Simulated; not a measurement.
# Quasiparticle gap of WSi2N4/WSi2N4 (MoSi2N4 type multilayer)

How far does one-shot GW move the PBEsol gap of WSi2N4/WSi2N4 (MoSi2N4 type multilayer)?

Method: PBEsol, then G0W0 on it, plane waves, PAW.

Report form: the programs' logs are mostly left out.

### 1. Set-up

The cell holds 14 atoms: 2 W, 8 N and 4 Si. Its edges and angles: a = 2.910 Å, b = 2.910 Å, c = 61.400 Å, α = 90.0°, β = 90.0°, γ = 120.0°. It derives from N4Si2W1. Regions: layer 1 (WSi2N4), 7 atoms (1 W, 4 N and 2 Si); layer 2 (WSi2N4), 7 atoms (1 W, 4 N and 2 Si). Vacuum lies along c.

As a file:

```cif
data_structure
_symmetry_space_group_name_H-M 'P 1'
_symmetry_Int_Tables_number 1
_cell_length_a 2.9100
_cell_length_b 2.9100
_cell_length_c 61.4000
_cell_angle_alpha 90.000
_cell_angle_beta 90.000
_cell_angle_gamma 120.000
_cell_volume 450.28
loop_
_atom_site_label
_atom_site_type_symbol
_atom_site_fract_x
_atom_site_fract_y
_atom_site_fract_z
_atom_site_occupancy
W1 W 0.00000 0.00000 0.41775 1
N2 N 0.33333 0.66667 0.43811 1
N3 N 0.33333 0.66667 0.39739 1
Si4 Si 0.33333 0.66667 0.46661 1
Si5 Si 0.33333 0.66667 0.36889 1
N6 N 0.66667 0.33333 0.47476 1
N7 N 0.66667 0.33333 0.36075 1
W8 W 0.00000 0.00000 0.58225 1
N9 N 0.66667 0.33333 0.60261 1
N10 N 0.66667 0.33333 0.56189 1
Si11 Si 0.66667 0.33333 0.63111 1
Si12 Si 0.66667 0.33333 0.53339 1
N13 N 0.33333 0.66667 0.63925 1
N14 N 0.33333 0.66667 0.52524 1
```

The start is a generated structure, not a measured one. At the settings of the band run the largest force is still 0.09 eV/Å. Spin-orbit coupling is left out unless a step names it. The Coulomb interaction is cut off across the vacuum.

### 2. Relaxation

A relaxation at this level of theory: leftover forces would pass straight into the levels.

This step: DFT, PBEsol-D3(BJ), plane waves, PAW; PAW set soft_1.

Input file input.yaml:

```yaml
crystal:
  lattice:
    - [2.91, 0.0, 0.0]
    - [-1.455, 2.520133925, 0.0]
    - [0.0, 0.0, 61.4]
  atoms:
    - { symbol: W, position: [0.0, 0.0, 0.417752443] }
    - { symbol: "N", position: [0.3333333333, 0.6666666667, 0.4381107492] }
    - { symbol: "N", position: [0.3333333333, 0.6666666667, 0.3973941368] }
    - { symbol: Si, position: [0.3333333333, 0.6666666667, 0.4666123779] }
    - { symbol: Si, position: [0.3333333333, 0.6666666667, 0.3688925081] }
    - { symbol: "N", position: [0.6666666667, 0.3333333333, 0.4747557003] }
    - { symbol: "N", position: [0.6666666667, 0.3333333333, 0.3607491857] }
    - { symbol: W, position: [0.0, 0.0, 0.582247557] }
    - { symbol: "N", position: [0.6666666667, 0.3333333333, 0.6026058632] }
    - { symbol: "N", position: [0.6666666667, 0.3333333333, 0.5618892508] }
    - { symbol: Si, position: [0.6666666667, 0.3333333333, 0.6311074919] }
    - { symbol: Si, position: [0.6666666667, 0.3333333333, 0.5333876221] }
    - { symbol: "N", position: [0.3333333333, 0.6666666667, 0.6392508143] }
    - { symbol: "N", position: [0.3333333333, 0.6666666667, 0.5252442997] }
  periodic: [true, true, false]
kpoints:
  mp_grid: { grid: [9, 9, 1] }
hamiltonian:
  xc: pbesol
  dispersion: d3bj
  pseudopotentials: { kind: paw, paw: { folder: soft_1 }, xc_functional: pbe }
scf:
  occupations: { method: fermi_dirac, width: 0.02 }
relax:
  f_tol: 0.01
  max_steps: 100
  cell: {}
```

On the command line:

```sh
> dft run input.yaml --threads 2 --pin off --max-ram 92160MiB --backend cuda --events-out ev --progress --plain --runs-dir out --devices 1 --max-vram 13GiB
```

Elapsed: 32 s, on 1 × NVIDIA H100 80GB HBM3 (shared by 6 runs) with 2 threads of AMD EPYC 7R13 (Zen 3), shared host; peak memory 1 GiB.

The steps of the relaxation:

| step | energy less that of the first step (eV) | largest force component (eV/Å) | volume (Å³) |
| --- | --- | --- | --- |
| 1 | 0.0000 | 0.3083 | 450.28 |
| 2 | -0.1166 | 0.2528 | 443.60 |
| 3 | -0.1292 | 0.1793 | 442.06 |
| 4 | -0.1315 | 0.0838 | 442.34 |
| 5 | -0.1318 | 0.1028 | 442.36 |
| 6 | -0.1322 | 0.0103 | 442.48 |
| 7 | -0.1322 | 0.0040 | 442.51 |
| 8* | -0.1280 | 0.0039 | 442.51 |
| 9 | -0.1281 | 0.0016 | 442.46 |
| 10* | -0.1280 | 0.0017 | 442.46 |

Relaxation steps marked * repeat the geometry before them on a plane-wave basis chosen anew for their cell, so energy and pressure can jump there.

Forces are held to the 12 operations that the run works with; a distortion that breaks them can't arise in this run.

| cell as run | before | after | change |
| --- | --- | --- | --- |
| a (Å) | 2.910 | 2.885 | -0.9 % |
| b (Å) | 2.910 | 2.885 | -0.9 % |

The atoms that moved most (Å, along periodic axes as changes of fractional coordinates times the final cell, across vacuum about the mean position):

```csv
atom,dx,dy,dz,length
Si11,0.000,0.000,-0.270,0.270
Si5,0.000,0.000,0.270,0.270
N13,0.000,0.000,-0.263,0.263
N7,0.000,0.000,0.263,0.263
N3,0.000,0.000,0.255,0.255
N9,0.000,0.000,-0.255,0.255
W8,0.000,0.000,-0.247,0.247
W1,0.000,0.000,0.247,0.247
```

The relaxed structure:

```xyz
14
Lattice="2.8846 0.0000 0.0000 -1.4423 2.4981 0.0000 0.0000 0.0000 61.4000" Properties=species:S:1:pos:R:3
W     0.0000    0.0000   25.8971
N     0.0000    1.6654   27.1380
N     0.0000    1.6654   24.6550
Si    0.0000    1.6654   28.8714
Si    0.0000    1.6654   22.9199
N     1.4423    0.8327   29.3670
N     1.4423    0.8327   22.4128
W     0.0000    0.0000   35.5029
N     1.4423    0.8327   36.7450
N     1.4423    0.8327   34.2620
Si    1.4423    0.8327   38.4801
Si    1.4423    0.8327   32.5286
N     0.0000    1.6654   38.9872
N     0.0000    1.6654   32.0330
```

### 3. Bands along the symmetry lines

Levels along a band path, at the cheap level, show where the edges lie and whether the meshes to come will hold them.

This step: DFT, PBEsol, plane waves, PAW; PAW set soft_1.

The cell differs from the one that the last finished run ended in (c 61.400 → 56.300 Å).

Input file input.yaml:

```yaml
crystal:
  lattice:
    - [2.8846045649, 0.0, 0.0]
    - [-1.4423022824, 2.4981408331, 0.0]
    - [0.0, 0.0, 56.3]
  atoms:
    - { symbol: W, position: [0.0, 0.0, 0.4146909965] }
    - { symbol: "N", position: [0.3333333333, 0.6666666667, 0.4367318954] }
    - { symbol: "N", position: [0.3333333333, 0.6666666667, 0.3926288742] }
    - { symbol: Si, position: [0.3333333333, 0.6666666667, 0.4675196504] }
    - { symbol: Si, position: [0.3333333333, 0.6666666667, 0.3618092431] }
    - { symbol: "N", position: [0.6666666667, 0.3333333333, 0.4763229535] }
    - { symbol: "N", position: [0.6666666667, 0.3333333333, 0.3528021674] }
    - { symbol: W, position: [0.0, 0.0, 0.5853090035] }
    - { symbol: "N", position: [0.6666666667, 0.3333333333, 0.6073711258] }
    - { symbol: "N", position: [0.6666666667, 0.3333333333, 0.5632681046] }
    - { symbol: Si, position: [0.6666666667, 0.3333333333, 0.6381907569] }
    - { symbol: Si, position: [0.6666666667, 0.3333333333, 0.5324803496] }
    - { symbol: "N", position: [0.3333333333, 0.6666666667, 0.6471978326] }
    - { symbol: "N", position: [0.3333333333, 0.6666666667, 0.5236770465] }
  periodic: [true, true, false]
kpoints:
  mp_grid: { grid: [9, 9, 1] }
  band_path:
    path:
      - [0, 0, 0]
      - [0.5, 0, 0]
      - [0.3333333333333, 0.3333333333333, 0]
      - [0, 0, 0]
    npoints: 10
hamiltonian:
  xc: pbesol
  pseudopotentials: { kind: paw, paw: { folder: soft_1 }, xc_functional: pbe }
scf:
  occupations: { method: fermi_dirac, width: 0.02 }
  n_extra_bands: 8
output:
  eigenvalues: true
  forces: true
  stress: true
  write_density: true
  write_potential: true
  elf: true
  volumetric_format: npy
```

Run time: 9.9 s. Hardware: 1 × NVIDIA H100 80GB HBM3 (shared by 6 runs) with 2 threads; peak memory 1.1 GiB.

Numbers from this step:

- filled bands: 42
- gap: 1.985 eV
- valence top at: Γ
- conduction bottom at: K
- least direct gap: 2.432 eV
- cell height: 56.3 Å
- thickness between outer atoms: 16.57 Å
- ionisation potential (top face): 5.086 eV
- electron affinity (top face): 3.101 eV

The gap is indirect, with the least direct gap 0.45 eV higher.

Electronic bands along the path, in eV, zero at the top of the highest nominally filled band:

```csv
point,band 39,band 40,band 41,band 42,band 43,band 44,band 45,band 46
Γ,-2.97,-2.31,-0.12,0.00,2.87,2.87,2.87,2.87
halfway,-2.86,-2.39,-1.39,-1.35,2.85,2.97,3.03,3.04
M,-2.47,-2.31,-1.44,-1.41,2.05,2.08,2.59,2.61
halfway,-2.57,-2.50,-0.98,-0.95,2.97,2.97,3.44,3.47
K,-2.71,-2.71,-0.45,-0.45,1.99,1.99,4.71,4.71
halfway,-2.83,-2.54,-1.55,-1.53,2.87,2.94,3.43,3.44
Γ,-2.97,-2.31,-0.12,0.00,2.87,2.87,2.87,2.87
```

Valence density in the ca plane at fractional y = 0.333, with atoms of N and Si within 0.2 Å of it. It is the smooth field of the valence electrons, not physical close to the nuclei.

Values in e/Å³, 5 rows by 16 columns, each cell a mean:
```
0.0 0.0 0.0 0.0 0.4 1.6 0.3 0.2 0.4 0.3 0.2 0.6 1.6 0.2 0.2 0.4
0.0 0.0 0.0 0.0 0.8 3.2 0.4 0.1 0.2 0.2 0.1 0.9 3.1 0.3 0.2 0.2
0.0 0.0 0.0 0.0 0.4 1.7 0.3 0.2 0.4 0.3 0.2 0.6 1.6 0.2 0.2 0.4
0.0 0.0 0.0 0.0 0.1 0.4 0.3 0.5 0.8 0.7 0.4 0.3 0.4 0.1 0.3 0.5
0.0 0.0 0.0 0.0 0.1 0.4 0.3 0.5 0.8 0.7 0.4 0.3 0.4 0.1 0.3 0.5
```
Columns run along c (16.0 Å, from fractional 0.26 to 0.55 of the cell), rows up along a (2.9 Å). Atoms in or near the plane, at fractional coordinates: N at (0.48, 0.67), N at (0.35, 0.67), Si at (0.53, 0.67).

Electrostatic potential energy in the ca plane at fractional y = 0.333, with atoms of N and Si within 0.2 Å of it. With pseudopotentials it is smooth inside the atoms' cores, unlike the true potential.

Ten even steps from '0' (-44 eV) to '9' (0 eV), each cell a mean:
```
99999999999997557889988767899988755899987412
99999999999983005899998888999998400499984021
99999999999982003899999888999998200389973163
99999999999994115899998888899998501599985111
99999999999998657889988667889987756899987533
99999999999998765788886434788886567899998777
99999999999998754688876323678876457899998888
99999999999998766788887435788887667899998777
```
Columns run along c (16.0 Å, from fractional 0.26 to 0.55 of the cell; values clipped at the 3rd and 97th percentile), rows up along a (2.9 Å). Atoms in or near the plane, at fractional coordinates: N at (0.48, 0.67), N at (0.35, 0.67), Si at (0.53, 0.67).

### 4. The quasiparticle correction

Now the one-shot GW correction: screening in the RPA, then the self-energy of the levels asked for. This step takes PAW set soft_1 files.

This step: G0W0 on PBEsol, plane waves, PAW; PAW set soft_1.

Changes to input.yaml since step 3:

```diff
@@ -23,9 +23,2 @@
   mp_grid: { grid: [9, 9, 1] }
-  band_path:
-    path:
-      - [0, 0, 0]
-      - [0.5, 0, 0]
-      - [0.3333333333333, 0.3333333333333, 0]
-      - [0, 0, 0]
-    npoints: 10
 hamiltonian:
@@ -34,11 +27,9 @@
 scf:
-  occupations: { method: fermi_dirac, width: 0.02 }
-  n_extra_bands: 8
-output:
-  eigenvalues: true
-  forces: true
-  stress: true
-  write_density: true
-  write_potential: true
-  elf: true
-  volumetric_format: npy
+  occupations: { method: fixed }
+  convergence: { dr2_threshold: 1.0e-10 }
+gw:
+  n_empty_bands: 482
+  ecut_chi: 65.0
+  qp_bands: [v4, c4]
+  qp_kpoints: band_edges
+  screening: { model: contour_deformation }
```

Elapsed: 2.2 min, on 1 × NVIDIA H100 80GB HBM3 (shared by 6 runs) with 2 threads; peak memory 2.7 GiB; 3.5 min of CPU time.

This step gave:

| Item | Value |
| --- | --- |
| bands summed | 524 |
| plane waves in the screening matrix | 429 |
| q-points in the mesh | 81 |
| G0W0 gap on the mesh | 2.793 eV |
| k of the valence top | 0, 0, 0 |
| k of the conduction bottom | 0.3333, 0.3333, 0 |
| starting gap on the mesh | 1.985 eV |
| Z at the valence top | 0.7832 |
| Z at the conduction bottom | 0.7849 |
| least direct G0W0 gap on the computed points | 3.219 eV |

The gap on the mesh goes from 1.99 eV to 2.79 eV, a correction of +0.81 eV. Between the two edge states, bare exchange in place of the xc potential would open the gap by 5.26 eV, and correlation takes back 4.46 eV.

Limits: finite bands, cutoff and mesh; coarse mesh for a sheet; no spin-orbit coupling. v1 is the top filled band, c1 the lowest empty one. The levels before and after the correction (eV, zero at the valence-band top of each column):

```csv
,conduction bottom,valence top
Kohn-Sham,1.99,0.00
G0W0,2.79,0.00
```

|  | level | occupation | energy (eV) |
| --- | --- | --- | --- |
| Kohn-Sham | Γ v3 | 2 | -2.313 |
| Kohn-Sham | Γ v2 | 2 | -0.121 |
| Kohn-Sham | Γ v1 | 2 | 0.000 |
| Kohn-Sham | Γ c1-c3 | 0 | 2.867 |
| Kohn-Sham | (0.333 0.333 0) v3 | 2 | -2.707 |
| Kohn-Sham | (0.333 0.333 0) v2-v1 | 2 | -0.447 |
| Kohn-Sham | (0.333 0.333 0) c1-c2 | 0 | 1.985 |
| Kohn-Sham | (0.333 0.333 0) c3 | 0 | 4.711 |
| G0W0 | Γ v3 | 2 | -2.732 |
| G0W0 | Γ v2 | 2 | -0.132 |
| G0W0 | Γ v1 | 2 | 0.000 |
| G0W0 | Γ c1-c3 | 0 | 3.816 |
| G0W0 | (0.333 0.333 0) v3 | 2 | -3.361 |
| G0W0 | (0.333 0.333 0) v2-v1 | 2 | -0.426 |
| G0W0 | (0.333 0.333 0) c1-c2 | 0 | 2.793 |
| G0W0 | (0.333 0.333 0) c3 | 0 | 5.622 |

The parts of the quasiparticle energy at the two band edges (eV; QP = start + Σx + Σc − Vxc):

```csv
run,edge,start,Σx,Σc,Vxc,Z,QP
G0W0,valence top,-5.09,-20.81,1.21,-19.73,0.78,-4.95
G0W0,conduction bottom,-3.10,-16.69,-3.24,-20.88,0.78,-2.16
```

### 5. What spin-orbit coupling does to the gap

The many-body steps leave out spin-orbit coupling, so its effect is taken from a two-component run, with twice the bands.

This step: DFT, PBEsol with spin-orbit coupling, plane waves, PAW; PAW set soft_1.

Changes to input.yaml since step 4:

```diff
@@ -23,13 +23,21 @@
   mp_grid: { grid: [9, 9, 1] }
+  band_path:
+    path: [[0.0, 0.0, 0.0], [0.5, 0.0, 0.0], [0.3333333333, 0.3333333333, 0.0]]
+    npoints: 1
 hamiltonian:
   xc: pbesol
-  pseudopotentials: { kind: paw, paw: { folder: soft_1 }, xc_functional: pbe }
+  pseudopotentials: { kind: paw_fr, paw: { folder: soft_1 }, xc_functional: pbe }
 scf:
   occupations: { method: fixed }
-  convergence: { dr2_threshold: 1.0e-10 }
-gw:
-  n_empty_bands: 482
-  ecut_chi: 65.0
-  qp_bands: [v4, c4]
-  qp_kpoints: band_edges
-  screening: { model: contour_deformation }
+  n_extra_bands: 16
+magnetization:
+  noncollinear: true
+  spin_orbit: true
+output:
+  eigenvalues: true
+  forces: true
+  stress: true
+  write_density: true
+  write_potential: true
+  elf: true
+  volumetric_format: npy
```

The job ended after 13 s (1 × NVIDIA H100 80GB HBM3 (shared by 6 runs) with 2 threads; peak memory 1.4 GiB).

Numbers from this step:

* gap: 1.973 eV
* valence top at: Γ
* conduction bottom at: K
* least direct gap: 2.213 eV
* cell height: 56.3 Å
* thickness between outer atoms: 16.57 Å
* ionisation potential (top face): 5.087 eV
* electron affinity (top face): 3.114 eV

The gap stands −0.01 eV against PBEsol.

With spin-orbit coupling the PBEsol gap goes from 1.985 eV to 1.973 eV, a change of −0.012 eV, read at the same corners and edge points and on the mesh. Added to the G0W0 gap, 2.793 eV, it gives 2.781 eV.

### 6. Outcome

* PBEsol gap: 1.99 eV, indirect
* G0W0 gap on the mesh: 2.79 eV, from k = Γ to k = (0.333, 0.333, 0.000)
* with the spin-orbit change: 2.78 eV
* GW settings: 9×9×1 mesh, 482 empty bands, screening to 65 eV, PAW set soft_1 files
* known limits: not at the basis limit; coarse mesh for a sheet

In words: G0W0 changes the gap by +0.81 eV, from 1.99 eV to 2.79 eV on the mesh: the valence edge shifts by +0.13 eV and the conduction edge by +0.94 eV on the run's own scale; in a sheet such absolute shifts are far from their band limit. Z is 0.78 and 0.78 at the edges, as usual for well-defined quasiparticles. The GW step took 2.2 min, about 13 times the 9.9 s of the PBEsol step. Bands and cutoff are finite, so the gap is not at the basis limit. The miss can reach some tenths of an eV and take either sign; the mesh is an error of its own. The mesh in the plane is coarse for a sheet; gap and any exciton binding can still move on denser ones.

[Paths, hosts, dates, memory and timing lines, banners, echoed tables and standing remarks are left out of the program output.]

[Logs are printed without paths, hosts, clocks, repeated set-up lines and the standing remarks that a program may print on its own settings, such as how far it seeks lower states.]

[Runs of the session that timed out or met a known fault of the program may be left out.]

[Cells called generated may have been cut or substituted from an entry of the Crystallography Open Database or the Materials Project.]

[Hosts, paths, dates, database ids (printed as entryN), source tags and the programs' standing remarks are cut or masked in the printed files.]
